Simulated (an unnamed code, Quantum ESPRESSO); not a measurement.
# Rh(100), 3 layers, 2×2 cell, Na on a bridge site: simulated STM images, part 2 of 2

Wanted: constant-height and constant-current maps of Rh(100), 3 layers, 2×2 cell, Na on a bridge site.

Quantum ESPRESSO 7.5; plane-wave DFT, PBEsol, GBRV ultrasoft pseudopotentials; geometry and cross-check by the unnamed code with PAW datasets.

So far. Step 2 (Geometry from the unnamed code): The relaxation lowers the energy by 14 meV an atom. Held were the atoms numbered 1, 2, 3 and 4; the forces quoted are those on the free ones. Step 4 (Potential by pp.x): The vacuum slopes by 271 meV/Å, alike on both sides: the field of the images of an uncorrected polar slab, so these levels are no clean work functions.

**7. Image for the window 0 to 0.5 eV**

The input, ildos1.in:

```
&inputpp
  prefix = 'nscf'
  outdir = './out'
  filplot = 'ildos1.dat'
  plot_num = 10
  emin = 3.4745
  emax = 3.9745
/
```

Run with:

```
OMP_NUM_THREADS=1 mpirun -n 8 pp.x -in ildos1.in > ildos1.out
```

This step gave:

```
corrugation, 0 to 0.5 eV, current set at 2.5 Å                                   : 0.9055 Å
corrugation, 0 to 0.5 eV, current set at 3.5 Å                                   : 0.5857 Å
decay constant κ of the states from 0 to 0.5 eV (the density falls as exp(−2κz)) : 0.7671 Å⁻¹
```

Window 0 to 0.5 eV. The planar mean of the window's density by height over the top atom:

```
height over the top atom (Å)  planar mean of the window's density (e/Å³)
                        1.50                                      5.7e-4
                        1.70                                      4.5e-4
                        1.90                                      3.5e-4
                        2.10                                      2.7e-4
                        2.30                                      2.0e-4
                        2.50                                      1.5e-4
                        2.70                                      1.1e-4
                        2.90                                      8.5e-5
                        3.10                                      6.3e-5
                        3.30                                      4.7e-5
                        3.50                                      3.4e-5
                        3.70                                      2.5e-5
                        3.90                                      1.8e-5
                        4.10                                      1.3e-5
                        4.30                                      9.2e-6
                        4.50                                      6.6e-6
                        4.70                                      4.8e-6
                        4.90                                      3.4e-6
```

Density over a1 and a2. Window 0 to 0.5 eV about the Fermi level; constant height, 2.5 Å over the top atom.

Ten even steps from '0' (0.82 × 1e-4 e/Å³) to '9' (2.78 × 1e-4 e/Å³), each cell a mean:
```
567889999998876544332222223345
567789999988766543322222223344
556778888887765443322222222334
455667777776655433222111122233
345566666665544332211111112223
334455555554443322111111111122
233344444444332221110000011112
222333344333322211100000000111
122233333332222111000000000011
112222333322221110000000000001
112222222222211110000000000001
112222222222211110000000000001
122223333332221110000000000011
222333333333222111000000000011
223334444443332211110000001112
233444555544433221111000011122
344555666655443322211111111223
445666777766554332221111112233
456677888877655443222211222334
566788899887765543322222222344
567889999998776544332222223345
567889999998876544332222223345
```
Columns: a1 from 0 to 0.979; rows upwards: a2 from 0 to 0.978.

Tip height over the top atom over a1 and a2. Window 0 to 0.5 eV about the Fermi level; constant current, set by the mean density at 2.5 Å.

Values in Å, 12 rows by 16 columns, each cell a mean:
```
2.69 2.76 2.82 2.85 2.86 2.83 2.79 2.71 2.63 2.53 2.44 2.38 2.37 2.42 2.50 2.59
2.63 2.71 2.77 2.80 2.81 2.78 2.73 2.66 2.57 2.48 2.39 2.33 2.32 2.36 2.44 2.54
2.54 2.62 2.68 2.71 2.72 2.69 2.64 2.57 2.48 2.39 2.30 2.24 2.23 2.28 2.36 2.45
2.43 2.51 2.57 2.60 2.60 2.58 2.54 2.46 2.37 2.28 2.19 2.14 2.13 2.17 2.25 2.34
2.33 2.41 2.46 2.49 2.50 2.48 2.43 2.36 2.27 2.18 2.10 2.04 2.03 2.07 2.15 2.24
2.27 2.35 2.40 2.43 2.44 2.42 2.37 2.30 2.22 2.13 2.04 1.99 1.98 2.02 2.10 2.19
2.28 2.36 2.41 2.44 2.45 2.43 2.38 2.31 2.23 2.14 2.05 2.00 1.99 2.03 2.11 2.20
2.36 2.43 2.49 2.52 2.52 2.50 2.45 2.38 2.30 2.20 2.12 2.06 2.05 2.09 2.17 2.27
2.46 2.54 2.60 2.63 2.64 2.61 2.56 2.49 2.40 2.31 2.22 2.17 2.16 2.20 2.28 2.37
2.57 2.65 2.71 2.74 2.74 2.72 2.67 2.60 2.51 2.41 2.33 2.27 2.26 2.30 2.38 2.48
2.65 2.73 2.79 2.82 2.82 2.80 2.75 2.68 2.59 2.50 2.41 2.35 2.34 2.38 2.46 2.56
2.69 2.77 2.83 2.86 2.86 2.84 2.79 2.72 2.63 2.54 2.45 2.39 2.38 2.42 2.51 2.60
```
Columns: a1 from 0 to 0.979; rows upwards: a2 from 0 to 0.978.

Density over a1 and a2. Window 0 to 0.5 eV about the Fermi level; constant height, 3.5 Å over the top atom.

Values in units of 1e-5 e/Å³, 12 rows by 16 columns, each cell a mean:
```
4.2 4.6 4.9 5.1 5.1 5.0 4.7 4.3 3.9 3.6 3.3 3.1 3.1 3.2 3.5 3.8
4.0 4.3 4.6 4.8 4.8 4.7 4.4 4.1 3.7 3.4 3.2 3.0 2.9 3.1 3.3 3.6
3.6 3.9 4.1 4.3 4.3 4.2 4.0 3.7 3.4 3.1 2.9 2.8 2.7 2.8 3.0 3.3
3.3 3.5 3.7 3.8 3.8 3.8 3.6 3.3 3.1 2.9 2.7 2.5 2.5 2.6 2.8 3.0
3.0 3.2 3.4 3.5 3.5 3.4 3.3 3.0 2.8 2.6 2.5 2.3 2.3 2.4 2.5 2.7
2.8 3.0 3.2 3.3 3.3 3.2 3.1 2.8 2.6 2.5 2.3 2.2 2.2 2.3 2.4 2.6
2.8 3.0 3.2 3.3 3.3 3.3 3.1 2.9 2.7 2.5 2.4 2.2 2.2 2.3 2.5 2.6
3.0 3.3 3.5 3.5 3.5 3.5 3.3 3.1 2.9 2.6 2.5 2.4 2.3 2.5 2.6 2.8
3.3 3.6 3.8 3.9 3.9 3.9 3.7 3.4 3.1 2.9 2.7 2.6 2.5 2.6 2.8 3.1
3.7 4.0 4.3 4.4 4.5 4.3 4.1 3.8 3.5 3.2 2.9 2.8 2.8 2.9 3.1 3.4
4.0 4.4 4.7 4.9 4.9 4.8 4.5 4.2 3.8 3.5 3.2 3.0 3.0 3.1 3.4 3.7
4.2 4.6 4.9 5.1 5.2 5.0 4.7 4.3 3.9 3.6 3.3 3.1 3.1 3.3 3.5 3.8
```
Columns: a1 from 0 to 0.979; rows upwards: a2 from 0 to 0.978.

Tip height over the top atom over a1 and a2. Window 0 to 0.5 eV about the Fermi level; constant current, set by the mean density at 3.5 Å.

Ten even steps from '_' (3.19 Å) to '@' (3.75 Å), each cell a mean:
```
##%%%%@@@@@@@@@@@@@@@@@@%%%%%%####**++++==========++++++**##
####%%%%@@@@@@@@@@@@@@@@%%%%####****++++============++++****
####%%%%%%@@@@@@@@@@@@%%%%####****++++================++++**
**####%%%%%%%%%%%%%%%%%%######**++++====----------======++++
******####%%%%%%%%%%%%####****++++====------::--------====++
++++****##############******++++==------::::::::::------====
==++++********************++====----::::..........::::::----
====++++++**********++++++====----::::......____......::::--
--======++++++++++++++++====----::::....__________....::::::
----======++++++++++++====----::::......____________....::::
------========++++========----::::....______________......::
------========++++========----::::....______________....::::
----====++++++++++++++======--::::::....____________....::::
--====++++++++++++++++++++====--::::::....______......::::--
====++++****************++++====----::::............::::----
++++**********####********++++====----::::::::::::::::----==
++****##################******++++==------::::::::------==++
****######%%%%%%%%%%%%######****++======------------====++++
**####%%%%%%%%%%@@%%%%%%%%####****++++====--------====++++**
####%%%%@@@@@@@@@@@@@@%%%%%%####****++++============++++****
##%%%%%%@@@@@@@@@@@@@@@@%%%%####****++++============++++**##
%%%%%%@@@@@@@@@@@@@@@@@@%%%%%%####**++++++========++++****##
```
Columns: a1 from 0 to 0.979; rows upwards: a2 from 0 to 0.978.

**8. Image for the window -1.5 to 0 eV**

The input, ildos2.in:

```
&inputpp
  prefix = 'nscf'
  outdir = './out'
  filplot = 'ildos2.dat'
  plot_num = 10
  emin = 1.9745
  emax = 3.4745
/
```

Run with:

```
OMP_NUM_THREADS=1 mpirun -n 8 pp.x -in ildos2.in > ildos2.out
```

This step gave:

* corrugation, -1.5 to 0 eV, current set at 2.5 Å: 0.8050 Å
* corrugation, -1.5 to 0 eV, current set at 3.5 Å: 0.5873 Å
* decay constant κ of the states from -1.5 to 0 eV (the density falls as exp(−2κz)): 0.8590 Å⁻¹

Window -1.5 to 0 eV. The planar mean of the window's density by height over the top atom:

```
height over the top atom (Å)  planar mean of the window's density (e/Å³)
                        1.50                                     0.00114
                        1.70                                      8.5e-4
                        1.90                                      6.3e-4
                        2.10                                      4.6e-4
                        2.30                                      3.4e-4
                        2.50                                      2.4e-4
                        2.70                                      1.8e-4
                        2.90                                      1.3e-4
                        3.10                                      9.0e-5
                        3.30                                      6.4e-5
                        3.50                                      4.5e-5
                        3.70                                      3.2e-5
                        3.90                                      2.2e-5
                        4.10                                      1.5e-5
                        4.30                                      1.1e-5
                        4.50                                      7.5e-6
                        4.70                                      5.4e-6
                        4.90                                      3.8e-6
```

Tip height over the top atom over a1 and a2. Window -1.5 to 0 eV about the Fermi level; constant current, set by the mean density at 2.5 Å.

Values in Å, 12 rows by 16 columns, each cell a mean:
```
2.67 2.74 2.79 2.82 2.82 2.80 2.76 2.70 2.62 2.54 2.46 2.41 2.40 2.44 2.51 2.59
2.62 2.69 2.74 2.77 2.77 2.76 2.71 2.65 2.57 2.49 2.41 2.37 2.36 2.39 2.46 2.54
2.54 2.61 2.66 2.69 2.69 2.67 2.63 2.57 2.49 2.41 2.34 2.29 2.28 2.31 2.38 2.46
2.43 2.51 2.55 2.58 2.58 2.56 2.53 2.46 2.38 2.31 2.24 2.20 2.19 2.22 2.29 2.36
2.34 2.41 2.45 2.48 2.48 2.46 2.43 2.37 2.29 2.21 2.15 2.11 2.10 2.13 2.19 2.27
2.28 2.35 2.40 2.42 2.42 2.41 2.37 2.31 2.24 2.17 2.10 2.06 2.06 2.09 2.14 2.22
2.30 2.36 2.41 2.43 2.43 2.42 2.38 2.32 2.25 2.17 2.11 2.07 2.06 2.10 2.15 2.22
2.36 2.43 2.48 2.50 2.51 2.49 2.45 2.39 2.31 2.24 2.17 2.13 2.12 2.15 2.21 2.29
2.46 2.53 2.58 2.61 2.61 2.59 2.55 2.49 2.41 2.34 2.27 2.22 2.21 2.25 2.31 2.38
2.57 2.63 2.69 2.71 2.72 2.70 2.65 2.59 2.51 2.43 2.36 2.31 2.30 2.34 2.40 2.48
2.64 2.71 2.76 2.79 2.79 2.77 2.73 2.66 2.58 2.50 2.43 2.38 2.38 2.41 2.48 2.56
2.68 2.75 2.80 2.83 2.83 2.81 2.77 2.70 2.63 2.54 2.47 2.42 2.41 2.45 2.52 2.60
```
Columns: a1 from 0 to 0.979; rows upwards: a2 from 0 to 0.978.

**9. Cross-check with the unnamed code**

As a check, the same structure is run in the unnamed code.

Level of this step: plane-wave DFT, PBE, unnamed-code PAW (unnamed code).

The input, input.yaml:

```yaml
crystal:
  lattice:
    - [5.374011537, 0.0, 0.0]
    - [0.0, 5.374011537, 0.0]
    - [0.0, 0.0, 20.8]
  atoms:
    - { symbol: Rh, position: [0.0, 0.0, 0.3605769231] }
    - { symbol: Rh, position: [0.0, 0.5, 0.3605769231] }
    - { symbol: Rh, position: [0.5, 0.0, 0.3605769231] }
    - { symbol: Rh, position: [0.5, 0.5, 0.3605769231] }
    - { symbol: Rh, position: [0.25, 0.2507080485, 0.4504206113] }
    - { symbol: Rh, position: [0.25, 0.7492919515, 0.4504206113] }
    - { symbol: Rh, position: [0.75, 0.2516017859, 0.4502261902] }
    - { symbol: Rh, position: [0.75, 0.7483982141, 0.4502261902] }
    - { symbol: Rh, position: [-0.0022051263, 0.0, 0.5382515466] }
    - { symbol: Rh, position: [0.0003454284, 0.5, 0.5408439753] }
    - { symbol: Rh, position: [0.5022051263, 0.0, 0.5382515466] }
    - { symbol: Rh, position: [0.4996545716, 0.5, 0.5408439753] }
    - { symbol: Na, position: [0.25, 0.0, 0.6573405548] }
kpoints:
  mp_grid: { grid: [8, 8, 1] }
hamiltonian:
  xc: pbe
scf:
  occupations: { method: fermi_dirac, width: 0.05 }
  convergence: { dr2_threshold: 1.0e-08 }
output:
  band_densities:
    - { e_range: [-0.5, 0.0] }
    - { e_range: [0.0, 0.5] }
    - { e_range: [-1.5, 0.0] }
  write_potential: true
  write_density: true
  volumetric_format: npy
```

Run with:

```
dft run input.yaml --threads 8 --pin off --max-ram 16384MiB --backend cpu --events-out ev --progress --plain --runs-dir out
```

Run time: 46 s. Hardware: 8 threads; peak memory 3.9 GiB; 5.8 min of CPU time.

This step gave:

| Property | Result |
| --- | --- |
| free energy | -78313.5840 eV |
| energy at zero smearing | -78313.5018 eV |
| smearing term TS | 0.1646 eV |
| Fermi energy | 3.843 eV |
| corrugation, -0.5 to 0 eV, current set at 2.5 Å | 0.9823 Å |
| corrugation, -0.5 to 0 eV, current set at 3.5 Å | 0.6054 Å |
| decay constant κ of the states from -0.5 to 0 eV (the density falls as exp(−2κz)) | 0.8658 Å⁻¹ |
| apparent barrier height (κ/0.512)², -0.5 to 0 eV | 2.856 eV |
| corrugation, 0 to 0.5 eV, current set at 2.5 Å | 1.040 Å |
| corrugation, 0 to 0.5 eV, current set at 3.5 Å | 0.6329 Å |
| decay constant κ of the states from 0 to 0.5 eV (the density falls as exp(−2κz)) | 0.8178 Å⁻¹ |
| apparent barrier height (κ/0.512)², 0 to 0.5 eV | 2.548 eV |
| corrugation, -1.5 to 0 eV, current set at 2.5 Å | 0.9211 Å |
| corrugation, -1.5 to 0 eV, current set at 3.5 Å | 0.6077 Å |

Tip height over the top atom over a1 and a2. Window -0.5 to 0 eV about the Fermi level; constant current, set by the mean density at 2.5 Å.

Ten even steps from '0' (1.91 Å) to '9' (2.89 Å), each cell a mean:
```
788899999999999888776665544444556667
788899999999999888776655544444555667
778888999999988887766555444444455566
677788888888888777665544433333444556
667777888888877776655443333333334455
556667777777776665554433222222233445
455566666666666555443322211111222334
444555566666555544433221111111112233
334445555555554443322211000000011222
333444445554444433322110000000001122
233344444444444333221110000000001112
233344444444444333222110000000001122
334444555555544443322111000000011122
344455555555555444332221110001112223
445556666666665554443322111111122334
555666777777766655544332222222223344
566777778887777766555443332223334455
677788888888888777665544333333344556
777888899999888877766554444344445566
778889999999998887776655444444455667
788899999999999888776655544444555667
788999999999999988776665554445556667
```
Columns: a1 from 0 to 0.972; rows upwards: a2 from 0 to 0.972.

Tip height over the top atom over a1 and a2. Window -0.5 to 0 eV about the Fermi level; constant current, set by the mean density at 3.5 Å.

Ten even steps from '0' (3.16 Å) to '9' (3.76 Å), each cell a mean:
```
788899999999999888776655544444555667
778889999999998887776655444444455667
777888999999988877766554444444445566
677788888888888777665544433333444556
666777788888777766655443333333334455
556667777777776665544333222222233344
455566666666666555443322211111222334
344555566666555544333221111111112233
334445555555554443322211000000011222
333444445554444433322110000000001122
233344444444444333221110000000001112
233444444444444433222110000000001122
333444555555544433322111000000011122
344455555555555444332211110001111223
445556666666665554433322111111122333
555666677777666655544332222222223344
566677777777777666554433332223333445
667778888888887776655544333333344555
677888899999888877665554443334445556
778889999999998887766555444444455566
788899999999999888776655544444555667
788899999999999888776655544444555667
```
Columns: a1 from 0 to 0.972; rows upwards: a2 from 0 to 0.972.

**10. SCF with pw.x, with mixing_mode = TF, mixing_beta = 0.2 and electron_maxstep = 80**

A sensitivity test on the input.

Level of this step: plane-wave DFT, PBEsol, GBRV ultrasoft pseudopotentials (Quantum ESPRESSO 7.5).

The input, scf.w0.in:

```
&control
  prefix = 'scf.w0'
  outdir = './out'
  pseudo_dir = './pseudo'
  calculation = 'scf'
  tprnfor = .true.
/
&system
  ibrav = 0
  nat = 13
  ntyp = 2
  ecutwfc = 40
  ecutrho = 200
  occupations = 'smearing'
  smearing = 'gaussian'
  degauss = 0.01
/
&electrons
  conv_thr = 1e-07
  mixing_beta = 0.2
  electron_maxstep = 80
  mixing_mode = 'TF'
/
ATOMIC_SPECIES
  Rh  102.9055  rh_pbesol_v1.4.uspp.F.UPF
  Na  22.9898  na_pbesol_v1.5.uspp.F.UPF
CELL_PARAMETERS angstrom
  5.37401153700000 0.00000000000000 0.00000000000000
  0.00000000000000 5.37401153700000 0.00000000000000
  0.00000000000000 0.00000000000000 20.80000000000000
ATOMIC_POSITIONS crystal
  Rh  0.000000000000 0.000000000000 0.360576923100
  Rh  0.000000000000 0.500000000000 0.360576923100
  Rh  0.500000000000 0.000000000000 0.360576923100
  Rh  0.500000000000 0.500000000000 0.360576923100
  Rh  0.250000000000 0.250708048517 0.450420611261
  Rh  0.250000000000 0.749291951483 0.450420611261
  Rh  0.750000000000 0.251601785897 0.450226190222
  Rh  0.750000000000 0.748398214103 0.450226190222
  Rh  -0.002205126283 0.000000000000 0.538251546574
  Rh  0.000345428361 0.500000000000 0.540843975301
  Rh  0.502205126283 0.000000000000 0.538251546574
  Rh  0.499654571639 0.500000000000 0.540843975301
  Na  0.250000000000 0.000000000000 0.657340554846
K_POINTS automatic
  4 4 1 0 0 0
```

Run with:

```
OMP_NUM_THREADS=1 mpirun -n 8 pw.x -nk 1 -in scf.w0.in > scf.w0.out
```

Beside the run it was changed from:

```
        quantity   this run  unchanged run  difference
free energy (eV)  -29230.86      -29230.86      4.1e-7
  SCF iterations         74             23
```

The free energy moves by +3.1e-05 meV an atom.

**11. Self-consistent run, with no smearing, no degauss and occupations = fixed**

Another try, with an input changed as a hurried user might.

The input, scf.bad.in:

```
&control
  prefix = 'scf.bad'
  outdir = './out'
  pseudo_dir = './pseudo'
  calculation = 'scf'
  tprnfor = .true.
/
&system
  ibrav = 0
  nat = 13
  ntyp = 2
  ecutwfc = 40
  ecutrho = 200
  occupations = 'fixed'
/
&electrons
  conv_thr = 1e-07
  mixing_beta = 0.4
  electron_maxstep = 100
  mixing_mode = 'local-TF'
/
ATOMIC_SPECIES
  Rh  102.9055  rh_pbesol_v1.4.uspp.F.UPF
  Na  22.9898  na_pbesol_v1.5.uspp.F.UPF
CELL_PARAMETERS angstrom
  5.37401153700000 0.00000000000000 0.00000000000000
  0.00000000000000 5.37401153700000 0.00000000000000
  0.00000000000000 0.00000000000000 20.80000000000000
ATOMIC_POSITIONS crystal
  Rh  0.000000000000 0.000000000000 0.360576923100
  Rh  0.000000000000 0.500000000000 0.360576923100
  Rh  0.500000000000 0.000000000000 0.360576923100
  Rh  0.500000000000 0.500000000000 0.360576923100
  Rh  0.250000000000 0.250708048517 0.450420611261
  Rh  0.250000000000 0.749291951483 0.450420611261
  Rh  0.750000000000 0.251601785897 0.450226190222
  Rh  0.750000000000 0.748398214103 0.450226190222
  Rh  -0.002205126283 0.000000000000 0.538251546574
  Rh  0.000345428361 0.500000000000 0.540843975301
  Rh  0.502205126283 0.000000000000 0.538251546574
  Rh  0.499654571639 0.500000000000 0.540843975301
  Na  0.250000000000 0.000000000000 0.657340554846
K_POINTS automatic
  4 4 1 0 0 0
```

Run with:

```
OMP_NUM_THREADS=1 mpirun -n 8 pw.x -nk 1 -in scf.bad.in > scf.bad.out
```

Residual by cycle:

cycle, log10 residual and a bar from the least value:
```
        1        1.6 ############################
        7        2.1 ##############################
       12        1.7 #############################
       18        1.6 ############################
       24       -0.3 ######################
       29       -1.0 ###################
       35       -1.0 ###################
       40       -2.7 #############
       46       -2.2 ###############
       52       -2.4 ##############
       57       -5.0 #####
       63       -6.5
```

The program stopped the run after its cycles had begun.

After 63 cycles the residual stands at 3.5e-7, still falling.

The fault put into the input: fixed occupations for a metal (system.occupations = "fixed", system.smearing left out and system.degauss left out).

The message: “electrons (1): charge is wrong: smearing is needed”. Fixed occupations need an even electron count and a gap; a metal needs smearing.

**12. Outcome**

| Item | Value |
| --- | --- |
| corrugation, -0.5 to 0 eV, current set at 2.5 Å | 0.83 Å |
| corrugation, -0.5 to 0 eV, current set at 3.5 Å | 0.54 Å |
| corrugation, 0 to 0.5 eV, current set at 2.5 Å | 0.91 Å |
| corrugation, 0 to 0.5 eV, current set at 3.5 Å | 0.59 Å |
| corrugation, -1.5 to 0 eV, current set at 2.5 Å | 0.80 Å |
| corrugation, -1.5 to 0 eV, current set at 3.5 Å | 0.59 Å |

**Reading.** The largest range of heights, 0.91 Å, belongs to the window 0 to 0.5 eV. For filled states (-0.5 to 0 eV) the brightest point lies 0.0 Å, in the plane, from a top Na atom, and the map's contrast (largest over least) is 3.3. For empty states (0 to 0.5 eV) the brightest point lies 0.0 Å, in the plane, from a top Na atom, and the map's contrast (largest over least) is 3.4. Corrugations from the two codes differ by at most 0.15 Å; the cause was not traced. The unnamed code ran under PBE. The images are Tersoff-Hamann maps for an s-wave tip at heights below those of a real microscope, with no tip-induced band bending.

[Logs are printed without paths, hosts, clocks, repeated set-up lines and the standing remarks that a program may print on its own settings, such as how far it seeks lower states.]

[Hosts, paths, dates, database ids (printed as entryN), source tags and the programs' standing remarks are cut or masked in the printed files.]

[Maps of the electrostatic potential energy from the unnamed code leave out the sawtooth potential of an applied field or a dipole correction, so their vacuum need not be flat; planar profiles and work functions include it.]
